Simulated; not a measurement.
# Gap against volume in random alloy of the zinc-blende GaP-InP line, x = 0.375 (64 atoms)

The cell holds 64 atoms: 20 Ga, 32 P and 12 In. Its edges and angles: a = 11.360 Å, b = 11.360 Å, c = 11.359 Å, α = 90.0°, β = 90.0°, γ = 90.0°. It derives from GaP (zinc-blende GaP-InP) and InP, repeated 2×2×2. The starting structure: Zinc-blende GaP-InP: 64 atoms, 12 of 32 Ga sites given to In at random, cell and internal coordinates interpolated linearly between the end members (Vegard's rule); not relaxed, displaced by a Gaussian of 0.02 Å. Lattice constants are starting values near those of PBE.

Calculated with an electronic-structure code: Kohn-Sham DFT, PBE, PAW (set soft_2), plane waves; cutoff 420 eV, Γ point, fixed occupations. The relaxed cell was scaled evenly and the atoms were relaxed at each volume. The gap is that between the highest filled and the lowest empty Kohn-Sham level on the run's k-points.

| volume (Å³/atom) | gap (eV) |
| --- | --- |
| 20.614 | 1.458 |
| 21.530 | 1.345 |
| 22.217 | 1.153 |
| 22.904 | 0.9498 |
| 23.591 | ? |
| 24.278 | 0.5672 |

**Question.** Fit a straight line in ln V to the rows given and interpolate to the withheld row.

Worked fit:

A volume deformation potential makes the spacing linear in u = ln(V/V0), with V0 = 22.904 Å³ the relaxed volume; v is the spacing.

```
u = ln(V/V0)  v (eV)
   -0.105361   1.458
  -0.0618759  1.3453
  -0.0304587  1.1526
           0  0.9498
   0.0582694  0.5672
```

With n = 5: mean u = -0.0278852, mean v = 1.09458, Σ(u − ū)² = 0.015365, Σ(u − ū)(v − v̄) = -0.086301. Slope b = -0.086301 / 0.015365 = -5.6169; intercept a = v̄ − b ū = 0.93795.

At the withheld volume u = 0.02956, and v = a + b u.

Prediction at 23.591: 0.7719 eV. The run gave 0.7513 eV, so the fit is high by 0.021 eV (2.7 % of the value).

The slope, -5.62 eV, says that the spacing narrows on expansion. Among the rows given, the largest miss of the fit is at 20.614, by 0.072 eV (8.1 % of the range of the table).

Limits: The table spans 16 % in volume, wide for a linear law. Semilocal functionals tend to put gaps under measured ones. Only the Γ point is sampled. The mesh needn't hold the band edges.

Wall times in the study that this comes from, which may hold more runs than are used here (PBE, In3Ga5P8, 64 atoms, k-mesh 1×1×1, cutoff 420 eV), all on 4 threads of Intel Xeon 6975P-C (Granite Rapids), shared host:

| run | runs | wall time |
| --- | --- | --- |
| SCF and DOS | 1 | 9.8 s |
| relaxation of atoms | 5 | 12 to 15 s each |

[Logs are printed without paths, hosts, clocks, repeated set-up lines and the standing remarks that a program may print on its own settings, such as how far it seeks lower states.]

[Hosts, paths, dates, database ids (printed as entryN), source tags and the programs' standing remarks are cut or masked in the printed files.]
